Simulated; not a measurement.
# Dielectric response of CsPbCl3 (001), CsCl faces films, part 2 of 5

Wanted: ε of perovskite CsPbCl3 (001), CsCl faces by finite fields on slabs, and the band edges against the vacuum where run.

Plane-wave DFT, PBE, built-in PAW (the session's first sound run).

So far, gap on the k-mesh (eV): step 2 (relaxing the slab, 12 atoms, units 2) 2.41.

### Step 3. Single point, 12 atoms, units 2, field 0.05 V/Å

A sawtooth potential applies the field, turning back in the middle of the vacuum. With the dipole correction the typed value is the field outside the slab. The induced dipole is small, so the SCF threshold is tight.

The input, input.yaml:

```yaml
crystal:
  lattice:
    - [5.61, 0.0, 0.0]
    - [0.0, 5.61, 0.0]
    - [0.0, 0.0, 29.22]
  atoms:
    - { symbol: Cs, position: [0.0, 0.0, 0.3180656708] }
    - { symbol: Cl, position: [0.5, 0.5, 0.3018430958] }
    - { symbol: Pb, position: [0.5, 0.5, 0.3983039204] }
    - { symbol: Cl, position: [0.0, 0.5, 0.4005644935] }
    - { symbol: Cl, position: [0.5, 0.0, 0.4005644935] }
    - { symbol: Cs, position: [0.0, 0.0, 0.5000000008] }
    - { symbol: Cl, position: [0.5, 0.5, 0.4999999979] }
    - { symbol: Pb, position: [0.5, 0.5, 0.601696082] }
    - { symbol: Cl, position: [0.0, 0.5, 0.5994355054] }
    - { symbol: Cl, position: [0.5, 0.0, 0.5994355054] }
    - { symbol: Cs, position: [0.0, 0.0, 0.6819343277] }
    - { symbol: Cl, position: [0.5, 0.5, 0.6981569069] }
kpoints:
  mp_grid: { grid: [6, 6, 1] }
hamiltonian:
  xc: pbe
scf:
  occupations: { method: fixed }
  convergence: { dr2_threshold: 1.0e-10 }
efield:
  axis: 3
  dipole_correction: true
  ramp_position: 0.97
  ramp_width: 0.06
  amplitude: 0.05
output:
  write_potential: true
  write_density: true
  volumetric_format: npy
```

Launch:

```sh
$ dft run input.yaml --threads 4 --pin off --max-ram 12288MiB --backend cpu --events-out ev --progress --plain --runs-dir out
```

Numbers of over 12 decimals in the logs are rounded to 6 here.

The program printed:

```text
[...]
Crystal: 12 atoms, lattice volume = 919.615 Å³
Basis set: ecut = 420 eV, 18005 PW (Γ)
Bands: 64, of which v1, the nominal top of the filled ones, is band 52 counted from 1 (51 counted from 0)
Symmetry: 8 space group operations
k-points: 10 of 36
[...]
SCF iter   1: F=—  HF=-48403.214894 eV  |F-HF|=—  |Δ(HF+E_count)|=         —  Δρ=1.86e-2  dr2=7.84e0  ethr=3.10e-3  p=0.120 e·Å  D=2.36e-2 V/Å  ΔV_dip=-0.69 eV  dr2_dipole=1.11e-3  V_vac-E_F(+/−)=6.96/6.30 eV  ⟨swp⟩=5.0  Hψ=2412  notcnv=0  defer=80
[...]
SCF iter  12: F=-48400.546313 eV  HF=-48400.546313 eV  |F-HF|=0.00e0  |Δ(HF+E_count)|=  4.44e-10  Δρ=5.93e-8  dr2=2.38e-11  ethr=1.00e-12  p=0.087 e·Å  D=1.70e-2 V/Å  ΔV_dip=-0.50 eV  dr2_dipole=8.46e-14  V_vac-E_F(+/−)=5.03/4.18 eV  ⟨swp⟩=21.4  Hψ=4034  notcnv=0
SCF 1 converged in 12 iterations: F = -48400.546313 eV  dr2 = 2.38e-11
[...]
SCF converged after 12 iterations
[...]
Free energy (F): -48400.546313 eV
[...]
Internal energy: -48400.546313 eV  (E = F + TS)
E sigma→0 (E₀):  -48400.546313 eV
Fermi energy:    -0.691990 eV
Dipole field:    D = 0.017039 V/Å  (p = 0.086593 e·Å, saw-weighted, corrected)
Work function:   not extracted (applied field tilts the vacuum); planar V_es + V_field profile in the machine report
[...]
--- Band table (eV; the first three rows and the last of 10) ---
  k-point 0: bands = [... 48 lower, -2.5392, -2.3905, -2.3905, -2.0387, 2.5890, 2.8512, 3.1835, 3.7170, ... 8 higher]
  k-point 1: bands = [... 48 lower, -2.4998, -2.4093, -2.3806, -1.9831, 2.7373, 3.0046, 3.2217, 3.8037, ... 8 higher]
  k-point 2: bands = [... 48 lower, -2.4464, -2.4250, -2.2554, -1.7409, 2.8457, 3.0869, 3.2291, 3.3176, ... 8 higher]
  k-point 9: bands = [... 48 lower, -2.3739, -2.3739, -1.0630, -0.6920, 1.7014, 1.7014, 1.9250, 1.9250, ... 8 higher]
```

It took 22 s on 4 threads of Arm Neoverse V2, shared host; peak memory 1.8 GiB.

This step gave:

- gap on the k-mesh: 2.393 eV
- dipole along the normal: 0.08659 e·Å

The dipole is 0.0866 e·Å, and the gap on the mesh 2.393 eV.

### Step 4. Single point, 12 atoms, units 2, field -0.05 V/Å

input.yaml, as its differences from that of step 3:

```diff
@@ -30,3 +30,3 @@
   ramp_width: 0.06
-  amplitude: 0.05
+  amplitude: -0.05
 output:
```

The program printed:

```text
[...]
Crystal: 12 atoms, lattice volume = 919.615 Å³
Basis set: ecut = 420 eV, 18005 PW (Γ)
Bands: 64, of which v1, the nominal top of the filled ones, is band 52 counted from 1 (51 counted from 0)
Symmetry: 8 space group operations
k-points: 10 of 36
[...]
k-point 0: bands = [... 48 lower, -2.5392, -2.3905, -2.3905, -2.0387, 2.5890, 2.8512, 3.1835, 3.7170, ... 8 higher]
  k-point 1: bands = [... 48 lower, -2.4998, -2.4093, -2.3806, -1.9831, 2.7373, 3.0046, 3.2217, 3.8037, ... 8 higher]
  k-point 2: bands = [... 48 lower, -2.4464, -2.4250, -2.2554, -1.7409, 2.8457, 3.0869, 3.2291, 3.3176, ... 8 higher]
  k-point 9: bands = [... 48 lower, -2.3739, -2.3739, -1.0630, -0.6920, 1.7014, 1.7014, 1.9250, 1.9250, ... 8 higher]
[key lines of the parts left out:]
SCF converged after 12 iterations
Free energy (F): -48400.546313 eV
Fermi energy:    -0.691990 eV
Dipole field:    D = -0.017039 V/Å  (p = -0.086593 e·Å, saw-weighted, corrected)
```

Elapsed: 20 s, on 4 threads; peak memory 1.8 GiB; 79 s of CPU time.

The dipole is -0.0866 e·Å, and the gap on the mesh 2.393 eV.

### Step 5. Response with the atoms held, 12 atoms, units 2

This step: plane-wave DFT, PBE, built-in PAW; response to a field along the normal, atoms held.

The two fields give this film's response with the atoms held: the electronic part.

Numbers from this step:

```
equivalent conductor thickness p/(ε₀AE) : 9.957 Å
distance between the outer atoms        : 11.58 Å
thickness                               : 14.03 Å
inner field over outer field            : 0.2911
local ε in the middle                   : 3.435
```

Local field over the applied field, running mean. From the potentials at -0.05 and 0.05 V/Å; running mean over 5.61 Å, taken twice. The local field over applied field by z:

```
z (Å)  local field over applied field
    4                         -0.0305
    5                           0.513
    6                           0.781
    7                           0.720
    8                           0.602
    9                           0.492
   10                           0.405
   11                           0.340
   12                           0.303
   13                           0.289
   14                           0.286
   15                           0.286
   16                           0.288
   17                           0.298
   18                           0.329
   19                           0.389
   20                           0.471
   21                           0.576
   22                           0.694
   23                           0.789
   24                           0.604
   25                          0.0939
```

Electrons, planar mean, per unit field. Induced electron density against z:

```
z (Å)  induced electron density (e/Å³ per V/Å)
  4.0                                   1.4e-6
  4.5                                   4.3e-6
  5.0                                   1.4e-5
  5.5                                   4.2e-5
  6.0                                   1.2e-4
  6.5                                   3.4e-4
  7.0                                   8.8e-4
  7.5                                  0.00200
  8.0                                  0.00313
  8.5                                  0.00178
  9.0                                   2.6e-4
  9.5                                  -4.7e-4
 10.0                                 -0.00142
 10.5                                   6.6e-4
 11.0                                  0.00230
 11.5                                   4.1e-4
 12.0                                  -8.7e-4
 12.5                                 -0.00266
 13.0                                  -6.8e-4
 13.5                                  0.00165
 14.0                                  0.00129
 14.5                                   2.2e-5
 15.0                                  -4.6e-4
 15.5                                 -0.00199
 16.0                                  -5.0e-4
 16.5                                  0.00215
 17.0                                  0.00189
 17.5                                   1.2e-4
 18.0                                 -0.00143
 18.5                                 -0.00190
 19.0                                   8.8e-4
 19.5                                  0.00118
 20.0                                  -2.7e-4
 20.5                                  -7.4e-4
 21.0                                 -0.00290
 21.5                                 -0.00261
 22.0                                 -0.00129
 22.5                                  -5.2e-4
 23.0                                  -1.9e-4
 23.5                                  -6.7e-5
 24.0                                  -2.2e-5
 24.5                                  -7.2e-6
 25.0                                  -2.2e-6
```

By hand: between -0.05 and 0.05 V/Å the dipole changes by 0.1732 e·Å, a slope of 1.732 e·Å²/V. A perfect conductor of thickness t has p = ε₀AEt, so t = 180.95 × 1.732 / 31.472 = 9.96 Å (e/ε₀ = 180.95 V·Å, A in Å²).

The induced dipole is that of a conductor 9.96 Å thick.

### Step 6. Relaxing in the field, 12 atoms, field 0.03 V/Å

This step: plane-wave DFT, PBE, built-in PAW.

Now the atoms may follow the field. A weak field makes forces of meV/Å to tens of meV/Å, so the force tolerance is set well below the usual one.

input.yaml, as its differences from that of step 4:

```diff
@@ -30,3 +30,6 @@
   ramp_width: 0.06
-  amplitude: -0.05
+  amplitude: 0.03
+relax:
+  f_tol: 0.0006
+  max_steps: 70
 output:
```

The program printed:

```text
[...]
Crystal: 12 atoms, lattice volume = 919.615 Å³
Basis set: ecut = 420 eV, 18005 PW (Γ), exchange–correlation on 80×80×400 points (8 copies of the dense FFT grid, shifted against one another)
Bands: 64, of which v1, the nominal top of the filled ones, is band 52 counted from 1 (51 counted from 0)
Symmetry: 8 space group operations
k-points: 10 of 36
[...]
SCF iter   1: F=—  HF=-48403.213044 eV  |F-HF|=—  |Δ(HF+E_count)|=         —  Δρ=1.86e-2  dr2=7.85e0  ethr=3.10e-3  p=0.072 e·Å  D=1.42e-2 V/Å  ΔV_dip=-0.41 eV  dr2_dipole=4.01e-4  V_vac-E_F(+/−)=6.83/6.44 eV  ⟨swp⟩=5.0  Hψ=2421  notcnv=0  defer=80
[...]
SCF iter  12: F=-48400.544707 eV  HF=-48400.544707 eV  |F-HF|=1.46e-11  |Δ(HF+E_count)|=  4.37e-10  Δρ=5.48e-8  dr2=2.07e-11  ethr=1.00e-12  p=0.052 e·Å  D=1.02e-2 V/Å  ΔV_dip=-0.30 eV  dr2_dipole=6.70e-14  V_vac-E_F(+/−)=4.87/4.36 eV  ⟨swp⟩=6.8  Hψ=3315  notcnv=0
SCF 1 converged in 12 iterations: F = -48400.544707 eV  dr2 = 2.07e-11
[...]
relax step   1: F+E_penalty+E_count = -48400.54470730 eV  Δ(F+E_penalty+E_count) = +0.000e0 eV  max|allowed force component| = 3.084e-2 eV/Å  Δτ_max = 0.0000 Å  (12 SCF iters, accepted)
[...]
SCF iter   7: F=-48400.544969 eV  HF=-48400.544969 eV  |F-HF|=8.00e-11  |Δ(HF+E_count)|=  6.04e-10  Δρ=1.02e-7  dr2=4.82e-11  ethr=1.00e-12  p=0.065 e·Å  D=1.28e-2 V/Å  ΔV_dip=-0.37 eV  dr2_dipole=3.84e-13  V_vac-E_F(+/−)=4.83/4.40 eV  ⟨swp⟩=6.4  Hψ=3358  notcnv=0
SCF 2 converged in 7 iterations: F = -48400.544969 eV  dr2 = 4.82e-11
relax step   2: F+E_penalty+E_count = -48400.54496873 eV  Δ(F+E_penalty+E_count) = -2.614e-4 eV  max|allowed force component| = 1.058e-2 eV/Å  Δτ_max = 0.0046 Å  (7 SCF iters, accepted)
SCF iter   1: F=—  HF=-48400.545366 eV  |F-HF|=—  |Δ(HF+E_count)|=         —  Δρ=2.73e-5  dr2=5.87e-5  ethr=5.19e-7  p=0.065 e·Å  D=1.28e-2 V/Å  ΔV_dip=-0.37 eV  dr2_dipole=4.89e-5  V_vac-E_F(+/−)=4.83/4.40 eV  ⟨swp⟩=3.9  Hψ=1180  notcnv=0  defer=100
[...]
SCF iter   7: F=-48400.545006 eV  HF=-48400.545006 eV  |F-HF|=4.37e-11  |Δ(HF+E_count)|=  1.09e-10  Δρ=5.38e-8  dr2=1.41e-11  ethr=1.00e-12  p=0.072 e·Å  D=1.41e-2 V/Å  ΔV_dip=-0.41 eV  dr2_dipole=7.16e-14  V_vac-E_F(+/−)=4.81/4.42 eV  ⟨swp⟩=6.4  Hψ=3254  notcnv=0
SCF 3 converged in 7 iterations: F = -48400.545006 eV  dr2 = 1.41e-11
relax step   3: F+E_penalty+E_count = -48400.54500596 eV  Δ(F+E_penalty+E_count) = -3.724e-5 eV  max|allowed force component| = 1.141e-3 eV/Å  Δτ_max = 0.0025 Å  (7 SCF iters, accepted)
[...]
relax step   4: F+E_penalty+E_count = -48400.54500738 eV  Δ(F+E_penalty+E_count) = -1.418e-6 eV  max|allowed force component| = 9.045e-4 eV/Å  Δτ_max = 0.0005 Å  (6 SCF iters, accepted)
[...]
relax step   5: F+E_penalty+E_count = -48400.54500940 eV  Δ(F+E_penalty+E_count) = -2.024e-6 eV  max|allowed force component| = 6.382e-4 eV/Å  Δτ_max = 0.0015 Å  (6 SCF iters, accepted)
SCF iter   1: F=—  HF=-48400.545010 eV  |F-HF|=—  |Δ(HF+E_count)|=         —  Δρ=1.73e-6  dr2=5.47e-8  ethr=9.98e-10  p=0.072 e·Å  D=1.42e-2 V/Å  ΔV_dip=-0.41 eV  dr2_dipole=4.62e-9  V_vac-E_F(+/−)=4.81/4.42 eV  ⟨swp⟩=2.9  Hψ=1291  notcnv=0  defer=72
[...]
SCF iter   5: F=-48400.545010 eV  HF=-48400.545010 eV  |F-HF|=1.46e-11  |Δ(HF+E_count)|=  1.46e-10  Δρ=3.29e-8  dr2=7.97e-12  ethr=1.00e-12  p=0.072 e·Å  D=1.42e-2 V/Å  ΔV_dip=-0.41 eV  dr2_dipole=3.23e-13  V_vac-E_F(+/−)=4.81/4.42 eV  ⟨swp⟩=6.0  Hψ=3208  notcnv=0
SCF 6 converged in 5 iterations: F = -48400.545010 eV  dr2 = 7.97e-12
relax step   6: F+E_penalty+E_count = -48400.54500952 eV  Δ(F+E_penalty+E_count) = -1.153e-7 eV  max|allowed force component| = 2.471e-4 eV/Å  Δτ_max = 0.0002 Å  (5 SCF iters, accepted)
NSCF: frozen V_eff on 10 k-points
the band table was solved once a step of the walk had ended and its energy, with any forces and stress, was formed, with the checks that follow a solve (4222 applications of the Hamiltonian). They found nothing against the state; the energy, forces and stress were not computed again (output.eigenvalues in the input reference)
[...]
SCF converged after 5 iterations
[...]
Free energy (F): -48400.545010 eV
[...]
Internal energy: -48400.545010 eV  (E = F + TS)
E sigma→0 (E₀):  -48400.545010 eV
Fermi energy:    -0.697526 eV
Dipole field:    D = 0.014185 V/Å  (p = 0.072089 e·Å, saw-weighted, corrected)
Work function:   not extracted (applied field tilts the vacuum); planar V_es + V_field profile in the machine report
[...]
--- Forces (eV/Å), atoms counted from 1 ---
  atom   1  Cs     0.00000000     0.00000000     0.00003997
  atom   2  Cl    -0.00000000     0.00000000     0.00007201
  atom   3  Pb     0.00000000     0.00000000    -0.00024666
  atom   4  Cl     0.00000000     0.00000000     0.00004967
  atom   5  Cl    -0.00000000     0.00000000     0.00004967
  atom   6  Cs     0.00000000     0.00000000     0.00001778
  atom   7  Cl     0.00000000     0.00000000     0.00012464
  atom   8  Pb     0.00000000     0.00000000    -0.00024037
  atom   9  Cl    -0.00000000     0.00000000     0.00002482
  atom  10  Cl    -0.00000000     0.00000000     0.00002482
  atom  11  Cs     0.00000000     0.00000000     0.00002566
  atom  12  Cl    -0.00000000     0.00000000     0.00006268
  max |Σ_I F_I| component: 4.69e-6 eV/Å
--- Band table (eV; the first three rows and the last of 10) ---
  k-point 0: bands = [... 48 lower, -2.4697, -2.4618, -2.4618, -2.0446, 2.6545, 2.7922, 3.1829, 3.7861, ... 8 higher]
  k-point 1: bands = [... 48 lower, -2.4802, -2.4741, -2.4202, -1.9889, 2.7963, 2.9562, 3.2180, 3.8473, ... 8 higher]
  k-point 2: bands = [... 48 lower, -2.5005, -2.4584, -2.2556, -1.7460, 2.8535, 3.0995, 3.2193, 3.3636, ... 8 higher]
  k-point 9: bands = [... 48 lower, -2.4029, -2.4029, -1.0587, -0.6975, 1.7097, 1.7097, 1.9160, 1.9160, ... 8 higher]
--- Relaxed structure (6 steps of the walk, 6 accepted, 0 SCFs on fresh bases) ---
  F+E_penalty+E_count = -48400.54500952 eV   max|allowed force component| = 2.471e-4 eV/Å
  atoms:
    - { symbol: Cs, position: [0, 0.0, 0.318282] }
    - { symbol: Cl, position: [0.500000, 0.500000, 0.301675] }
    - { symbol: Pb, position: [0.500000, 0.500000, 0.398277] }
    - { symbol: Cl, position: [0, 0.500000, 0.400474] }
    - { symbol: Cl, position: [0.500000, 0.0, 0.400474] }
    - { symbol: Cs, position: [0, 0.0, 0.500258] }
    - { symbol: Cl, position: [0.500000, 0.500000, 0.499847] }
    - { symbol: Pb, position: [0.500000, 0.500000, 0.601698] }
    - { symbol: Cl, position: [0, 0.500000, 0.599397] }
    - { symbol: Cl, position: [0.500000, 0.0, 0.599397] }
    - { symbol: Cs, position: [0, 0.0, 0.682190] }
    - { symbol: Cl, position: [0.500000, 0.500000, 0.698031] }
```

Wall time 60 s (4 threads); peak memory 1.7 GiB; 3.9 min of CPU time.

The steps of the relaxation:

```
step  energy less that of the first step (eV)  largest force component (eV/Å)
   1                                   0.0000                          0.0308
   2                                  -0.0003                          0.0106
   3                                  -0.0003                          0.0011
   4                                  -0.0003                          0.0009
   5                                  -0.0003                          0.0006
   6                                  -0.0003                          0.0002
```

The run keeps the 8 symmetry operations that it works with, so distortions that break them were not tested.

Final coordinates:

```xyz
12
Lattice="5.6100 0.0000 0.0000 0.0000 5.6100 0.0000 0.0000 0.0000 29.2200" Properties=species:S:1:pos:R:3
Cs    0.0000    0.0000    9.3002
Cl    2.8050    2.8050    8.8150
Pb    2.8050    2.8050   11.6377
Cl    0.0000    2.8050   11.7018
Cl    2.8050    0.0000   11.7018
Cs    0.0000    0.0000   14.6175
Cl    2.8050    2.8050   14.6055
Pb    2.8050    2.8050   17.5816
Cl    0.0000    2.8050   17.5144
Cl    2.8050    0.0000   17.5144
Cs    0.0000    0.0000   19.9336
Cl    2.8050    2.8050   20.3965
```

This step gave:

* gap on the k-mesh: 2.407 eV
* dipole along the normal: 0.07209 e·Å

The relaxation took 6 steps and lowered the energy by 3.0e-4 eV; the largest force on the free atoms ends at 2.5e-4 eV/Å.

The dipole is 0.0721 e·Å, and the gap on the mesh 2.407 eV.

### Step 7. Relaxing in the field, 12 atoms, field -0.03 V/Å

The opposite sign, again from the field-free geometry; the difference of the two cancels what relaxes without a field.

input.yaml, as its differences from that of step 6:

```diff
@@ -30,3 +30,3 @@
   ramp_width: 0.06
-  amplitude: 0.03
+  amplitude: -0.03
 relax:
```

The program printed:

```text
[...]
Crystal: 12 atoms, lattice volume = 919.615 Å³
Basis set: ecut = 420 eV, 18005 PW (Γ), exchange–correlation on 80×80×400 points (8 copies of the dense FFT grid, shifted against one another)
Bands: 64, of which v1, the nominal top of the filled ones, is band 52 counted from 1 (51 counted from 0)
Symmetry: 8 space group operations
k-points: 10 of 36
[...]
- { symbol: Cl, position: [0.500000, 0.0, 0.400603] }
    - { symbol: Cs, position: [0, 0.0, 0.499742] }
    - { symbol: Cl, position: [0.500000, 0.500000, 0.500153] }
    - { symbol: Pb, position: [0.500000, 0.500000, 0.601723] }
    - { symbol: Cl, position: [0, 0.500000, 0.599526] }
    - { symbol: Cl, position: [0.500000, 0.0, 0.599526] }
    - { symbol: Cs, position: [0, 0.0, 0.681718] }
    - { symbol: Cl, position: [0.500000, 0.500000, 0.698325] }
[key lines of the parts left out:]
SCF converged after 5 iterations
Free energy (F): -48400.545010 eV
Fermi energy:    -0.697525 eV
Dipole field:    D = -0.014185 V/Å  (p = -0.072089 e·Å, saw-weighted, corrected)
```

It took 64 s on 4 threads; peak memory 1.7 GiB; 4.1 min of CPU time.

Step by step:

(Unchanged from step 6.)

Forces are held to the 8 operations that the run works with; a distortion that breaks them can't arise in this run.

The relaxation took 6 steps and lowered the energy by 3.0e-4 eV; the largest force on the free atoms ends at 2.5e-4 eV/Å.

The dipole is -0.0721 e·Å, and the gap on the mesh 2.407 eV.

### Step 8. Response with the atoms relaxed, 12 atoms, units 2

This step: plane-wave DFT, PBE, built-in PAW; response to a field along the normal, atoms relaxed.

The two relaxed runs give the static response.

This step gave:

| Quantity | Value |
| --- | --- |
| equivalent conductor thickness p/(ε₀AE) | 13.82 Å |
| inner field over outer field | 0.03974 |
| local ε in the middle | 25.16 |

Local field over the applied field, running mean. From the potentials at -0.03 and 0.03 V/Å; running mean over 5.61 Å, taken twice. Table of local field over applied field by z:

z (Å), local field over applied field and a bar:
```
      4.0      0.165 ######
      4.5      0.365 ################
      5.0      0.540 #######################
      5.5      0.649 ############################
      6.0      0.683 ##############################
      6.5      0.652 #############################
      7.0      0.588 ##########################
      7.5      0.514 ######################
      8.0      0.442 ###################
      8.5      0.368 ################
      9.0      0.280 ############
      9.5      0.201 ########
     10.0      0.149 ######
     10.5      0.126 #####
     11.0      0.107 ####
     11.5      0.091 ###
     12.0      0.068 ##
     12.5      0.045 #
     13.0      0.038 #
     13.5      0.035 #
     14.0      0.024 
     14.5      0.025 
     15.0      0.024 
     15.5      0.029 
     16.0      0.037 #
     16.5      0.041 #
     17.0      0.056 #
     17.5      0.082 ###
     18.0      0.101 ####
     18.5      0.116 ####
     19.0      0.137 #####
     19.5      0.174 #######
     20.0      0.243 ##########
     20.5      0.329 ##############
     21.0      0.413 ##################
     21.5      0.481 #####################
     22.0      0.556 ########################
     22.5      0.625 ###########################
     23.0      0.677 ##############################
     23.5      0.673 ##############################
     24.0      0.598 ##########################
     24.5      0.446 ###################
     25.0      0.256 ###########
```

The induced dipole is that of a conductor 13.82 Å thick.

[end of part 2 of 5]

[Logs are printed without paths, hosts, clocks, repeated set-up lines and the standing remarks that a program may print on its own settings, such as how far it seeks lower states.]

[Hosts, paths, dates, database ids (printed as entryN), source tags and the programs' standing remarks are cut or masked in the printed files.]

[Maps of the electrostatic potential energy from the program leave out the sawtooth potential of an applied field or a dipole correction, so their vacuum need not be flat; planar profiles and work functions include it.]
